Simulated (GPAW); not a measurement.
## Work function of TaSi2As4 monolayer at several levels

Aim: the work function of both faces of TaSi2As4 monolayer, and its spread over functionals and bases.

Program: GPAW 26.7.0. Level of theory: GPAW, PAW setups; layer in a repeated cell with vacuum, relaxation of atoms and in-plane cell, in the first sound run; inputs show where later runs differ. Results are calculated unless marked as measured.

## (1) The structure

The cell holds 7 atoms: 4 As, 2 Si and 1 Ta. Its edges and angles: a = 3.630 Å, b = 3.630 Å, c = 23.389 Å, α = 90.0°, β = 90.0°, γ = 120.0°. Vacuum lies along c.

## (2) Relaxing the atoms

Forces are removed first; all later runs use this geometry.

The input, run.py:

```python
import json
import numpy as np
from ase import Atoms
from ase.filters import FrechetCellFilter
from ase.optimize import BFGS
from gpaw import GPAW, PW

slab = Atoms(
    ['As', 'Si', 'As', 'Ta', 'As', 'Si', 'As'],
    positions=[
        [0.00000, 0.00000, 7.00000],
        [-0.00000, 2.09578, 7.76197],
        [-0.00000, 2.09578, 9.99197],
        [0.00000, 0.00000, 11.69423],
        [-0.00000, 2.09578, 13.39650],
        [-0.00000, 2.09578, 15.62650],
        [0.00000, 0.00000, 16.38847]],
    cell=[[3.63, 0.0, 0.0], [-1.815, 3.14367, 0.0], [0.0, 0.0, 23.3885]],
    pbc=[True, True, True],
    magmoms=[0.0, 0.0, 0.0, 1.0, 0.0, 0.0, 0.0])

slab.calc = GPAW(mode=PW(600), xc='PBE', kpts={'size': (9, 9, 1), 'gamma': True},
                 occupations={'name': 'fermi-dirac', 'width': 0.05}, nbands='200%',
                 convergence={'density': 1e-05}, maxiter=200,
                 symmetry={'tolerance': 1e-3}, txt='slab.txt')
result = {}
# The in-plane cell is free; stress needs a cell that repeats along all three vectors
path = []
opt = BFGS(FrechetCellFilter(slab, mask=[1, 1, 0, 0, 0, 1]), maxstep=0.2)
opt.attach(lambda: path.append((slab.get_potential_energy(), slab.positions.tolist(), slab.get_forces().tolist())))
result['relaxed'] = bool(opt.run(fmax=0.02, steps=45))
result['path'] = path
result['cell'] = slab.cell.tolist()
print('in-plane lattice', slab.cell.cellpar().round(4)[[0, 1, 5]])
energy = slab.get_potential_energy()
fermi = slab.calc.get_fermi_level()
v = slab.calc.get_electrostatic_potential().mean((0, 1)) - fermi
n = slab.calc.get_pseudo_density().mean((0, 1))
L = slab.cell[2, 2]
z = np.arange(len(v)) * L / len(v)
low, high = slab.positions[:, 2].min(), slab.positions[:, 2].max()
below, above = np.interp([low - 4.8, high + 4.8], z, v)
slopes = [np.interp(x, z, np.gradient(v, z)) for x in (low - 4.8, high + 4.8)]
eps = np.array([[slab.calc.get_eigenvalues(k, s) for k in range(len(slab.calc.get_ibz_k_points()))]
                for s in range(slab.calc.get_number_of_spins())]) - fermi
top, bottom = eps[eps < 0].max(), eps[eps > 0].min()
dipole = slab.get_dipole_moment()[2]
print(f'energy {energy:.4f} eV, Fermi level {fermi:.4f} eV, dipole {dipole:.5f} e A')
print(f'potential 4.8 A off the faces, from the Fermi level: lower {below:.4f} eV, upper {above:.4f} eV')
print(f'slope of the potential there: lower {slopes[0]:.5f}, upper {slopes[1]:.5f} eV/A')
print(f'nearest levels on the mesh: {top:.4f} and {bottom:.4f} eV')
print('magnetic moment', round(slab.get_magnetic_moment(), 3))
result.update(energy=energy, fermi=fermi, dipole=dipole, below=below, above=above, slopes=slopes, edges=[top, bottom],
              z=z.tolist(), v=v.tolist(), n=n.tolist(), positions=slab.positions.tolist(),
              forces=slab.get_forces(apply_constraint=False).tolist(), moments=slab.get_magnetic_moments().tolist())
json.dump(result, open('result.json', 'w'))
```

On the command line:

```bash
$ OMP_NUM_THREADS=1 OPENBLAS_NUM_THREADS=1 python run.py
```

What it wrote:

```text
Step          Energy          fmax
BFGS:    0      -38.443541        3.357424
BFGS:    1      -39.102055        2.802724
BFGS:    2      -40.145693        0.620284
BFGS:    3      -40.175165        0.280222
BFGS:    4      -40.182010        0.256269
BFGS:    5      -40.223518        0.154006
BFGS:    6      -40.225658        0.074690
BFGS:    7      -40.226074        0.068106
BFGS:    8      -40.226460        0.067026
BFGS:    9      -40.227356        0.062843
BFGS:   10      -40.228404        0.070682
BFGS:   11      -40.229113        0.045829
BFGS:   12      -40.229291        0.016983
in-plane lattice [  3.6873   3.6873 120.    ]
energy -40.2178 eV, Fermi level 1.1821 eV, dipole -0.00082 e A
potential 4.8 A off the faces, from the Fermi level: lower 4.9067 eV, upper 4.9083 eV
slope of the potential there: lower -0.00062, upper -0.00027 eV/A
nearest levels on the mesh: -0.0827 and 0.0549 eV
magnetic moment -0.0
```

Elapsed: 31 min, on 1 thread of Intel Xeon Platinum 8375C at 2.90GHz (Ice Lake), shared host; peak memory 0.88 GiB.

This step gave:

- dipole along the normal: -8.25e-4 e·Å
- levels nearest the Fermi level on the mesh: -0.08273, 0.05489 eV from the Fermi level
- sum of the site moments: 0 μB

The electrostatic potential energy of an electron (without an applied field's), less the Fermi level, planar mean oscillates, so the rows of the table below give means over windows of 1.73 Å about each position, cut where the curve ends. Its maxima inside the range that stand out by 2 % of the span (Å: eV): 7.3: -9.50, 9.0: 2.14, 10.8: -5.56, 12.6: -5.56, 14.4: 2.14, 16.1: -9.49. Its minima: 6.8: -14.1, 7.7: -11.1, 10.2: -12.3, 11.7: -16.6, 13.2: -12.3, 15.7: -11.1, 16.6: -14.1.

The electrostatic potential energy of an electron (without an applied field's), less the Fermi level, planar mean by z; means over each step:

```
z (Å)  electrostatic potential energy of an electron (without an applied field's), less the Fermi level, planar mean (eV)
 0.86                                                                                                                4.91
 2.59                                                                                                                4.91
 4.32                                                                                                                4.78
 6.05                                                                                                               -3.82
 7.78                                                                                                               -7.82
 9.51                                                                                                               -3.61
11.24                                                                                                               -10.8
12.97                                                                                                               -8.10
14.70                                                                                                               -1.73
16.43                                                                                                               -10.4
18.16                                                                                                                3.33
19.89                                                                                                                4.90
21.62                                                                                                                4.91
```

The pseudo valence density, planar mean oscillates, so the rows of the table below give means over windows of 1 Å about each position, cut where the curve ends. Its maxima inside the range that stand out by 2 % of the span (Å: e/Å³): 6.2: 0.254, 7.3: 0.381, 9.7: 0.245, 11.6: 0.981, 13.7: 0.245, 16.1: 0.381, 17.2: 0.254. Its minima: 6.6: 0.182, 8.8: 0.123, 10.0: 0.177, 13.3: 0.177, 14.6: 0.123, 16.8: 0.182.

Table of pseudo valence density, planar mean by z; means over each step:

z (Å), pseudo valence density, planar mean (e/Å³) and a bar:
```
        3      0.000 
        4      0.001 
        5      0.023 #
        6      0.176 #######
        7      0.295 ############
        8      0.204 #########
        9      0.145 ######
       10      0.224 #########
       11      0.492 #####################
       12      0.713 ##############################
       13      0.276 ############
       14      0.183 ########
       15      0.157 #######
       16      0.310 #############
       17      0.219 #########
       18      0.061 ###
       19      0.004 
       20      0.000 
       21      0.000
```

The relaxation lowered the energy of the cell by 1.79 eV (energies extrapolated to zero smearing; the optimiser's log prints free energies). The largest force left on a free atom is 0.017 eV/Å.

## (3) Plane waves, PBE

With the geometry fixed, the planar mean of the potential gives the vacuum level on each side.

This step: GPAW, PAW setups; slab in vacuum (GPAW 26.7.0).

The cell differs from the one that the last finished run ended in (c 23.389 → 24.018 Å).

The input, run.py:

```python
import json
import numpy as np
from ase import Atoms
from gpaw import GPAW, PW

slab = Atoms(
    ['As', 'Si', 'As', 'Ta', 'As', 'Si', 'As'],
    positions=[
        [-0.00000, -0.00000, 7.00000],
        [-0.00000, 2.12884, 8.09811],
        [-0.00000, 2.12884, 10.48022],
        [-0.00000, 0.00000, 12.00917],
        [0.00000, 2.12884, 13.53813],
        [0.00000, 2.12884, 15.92024],
        [-0.00000, -0.00000, 17.01835]],
    cell=[[3.68726, -0.0, 0.0], [-1.84363, 3.19326, 0.0], [0.0, 0.0, 24.0183]],
    pbc=[True, True, False],
    magmoms=[0.0, 0.0, 0.0, 1.0, 0.0, 0.0, 0.0])

slab.calc = GPAW(mode=PW(400), xc='PBE', kpts={'size': (9, 9, 1), 'gamma': True},
                 occupations={'name': 'fermi-dirac', 'width': 0.05}, nbands='200%',
                 convergence={'density': 1e-05}, maxiter=200,
                 poissonsolver={'dipolelayer': 'xy'},
                 symmetry={'tolerance': 1e-3}, txt='slab.txt')
result = {}
energy = slab.get_potential_energy()
fermi = slab.calc.get_fermi_level()
v = slab.calc.get_electrostatic_potential().mean((0, 1)) - fermi
n = slab.calc.get_pseudo_density().mean((0, 1))
L = slab.cell[2, 2]
z = np.arange(len(v)) * L / len(v)
low, high = slab.positions[:, 2].min(), slab.positions[:, 2].max()
below, above = np.interp([low - 4.8, high + 4.8], z, v)
slopes = [np.interp(x, z, np.gradient(v, z)) for x in (low - 4.8, high + 4.8)]
eps = np.array([[slab.calc.get_eigenvalues(k, s) for k in range(len(slab.calc.get_ibz_k_points()))]
                for s in range(slab.calc.get_number_of_spins())]) - fermi
top, bottom = eps[eps < 0].max(), eps[eps > 0].min()
dipole = slab.get_dipole_moment()[2]
print(f'energy {energy:.4f} eV, Fermi level {fermi:.4f} eV, dipole {dipole:.5f} e A')
print(f'potential 4.8 A off the faces, from the Fermi level: lower {below:.4f} eV, upper {above:.4f} eV')
print(f'slope of the potential there: lower {slopes[0]:.5f}, upper {slopes[1]:.5f} eV/A')
print(f'nearest levels on the mesh: {top:.4f} and {bottom:.4f} eV')
print('magnetic moment', round(slab.get_magnetic_moment(), 3))
result.update(energy=energy, fermi=fermi, dipole=dipole, below=below, above=above, slopes=slopes, edges=[top, bottom],
              z=z.tolist(), v=v.tolist(), n=n.tolist(), positions=slab.positions.tolist(),
              forces=slab.get_forces(apply_constraint=False).tolist(), moments=slab.get_magnetic_moments().tolist())
json.dump(result, open('result.json', 'w'))
```

What it wrote:

```text
energy -40.2047 eV, Fermi level 1.0225 eV, dipole 0.00086 e A
potential 4.8 A off the faces, from the Fermi level: lower 4.9153 eV, upper 4.8996 eV
slope of the potential there: lower -0.00017, upper 0.00017 eV/A
nearest levels on the mesh: -0.0827 and 0.0549 eV
magnetic moment 0.0
```

Wall time 2 min (1 thread); peak memory 0.33 GiB.

Numbers from this step:

```yaml
dipole_along_the_normal: 8.64e-4 e·Å
levels_nearest_the_fermi_level_on_the_mesh: -0.08267, 0.05488 eV from the Fermi level
upper_work_function: 4.900 eV
lower_work_function: 4.915 eV
```

The electrostatic potential energy of an electron (without an applied field's), less the Fermi level, planar mean oscillates, so the rows of the table below give means over windows of 1.72 Å about each position, cut where the curve ends. Its maxima inside the range that stand out by 2 % of the span (Å: eV): 7.6: -9.47, 9.3: 2.14, 11.2: -5.55, 12.9: -5.55, 14.7: 2.13, 16.4: -9.48. Its minima: 7.1: -14.1, 8.0: -11.1, 10.5: -12.4, 12.0: -16.6, 13.5: -12.4, 16.0: -11.1, 16.9: -14.1.

Electrostatic potential energy of an electron (without an applied field's), less the Fermi level, planar mean against z; means over each step:

z (Å), electrostatic potential energy of an electron (without an applied field's), less the Fermi level, planar mean (eV) and a bar from the least value:
```
     0.86        4.9 ##############################
     2.58        4.9 ##############################
     4.30        4.9 ##############################
     6.02       -0.1 ####################
     7.74      -10.4 #
     9.46       -1.3 ##################
    11.18      -10.2 #
    12.90      -10.0 #
    14.62       -1.1 ##################
    16.34      -10.7 
    18.06        0.5 #####################
    19.78        4.9 ##############################
    21.50        4.9 ##############################
    23.22        4.9 ##############################
```

The pseudo valence density, planar mean oscillates, so the rows of the table below give means over windows of 1 Å about each position, cut where the curve ends. Its maxima inside the range that stand out by 2 % of the span (Å: e/Å³): 6.6: 0.249, 7.5: 0.386, 10.1: 0.245, 12.0: 1.01, 13.9: 0.245, 16.5: 0.386, 17.4: 0.249. Its minima: 6.9: 0.190, 9.2: 0.123, 10.5: 0.176, 13.5: 0.176, 14.8: 0.123, 17.2: 0.190.

Pseudo valence density, planar mean against z; means over each step:

z (Å), pseudo valence density, planar mean (e/Å³) and a bar:
```
        3       0.00 
        4       0.00 
        5       0.01 
        6       0.12 ####
        7       0.26 ##########
        8       0.27 ##########
        9       0.14 #####
       10       0.20 ########
       11       0.35 ##############
       12       0.78 ##############################
       13       0.36 ##############
       14       0.20 ########
       15       0.14 #####
       16       0.26 ##########
       17       0.26 ##########
       18       0.12 #####
       19       0.01 
       20       0.00 
       21       0.00
```

The potential is flat to 1.7e-4 eV/Å where it is read, so the vacuum is wide enough.

(Part 1 of 3 ends here.)

[Logs are printed without paths, hosts, clocks, repeated set-up lines and the standing remarks that a program may print on its own settings, such as how far it seeks lower states.]

[Hosts, paths, dates, database ids (printed as entryN), source tags and the programs' standing remarks are cut or masked in the printed files.]
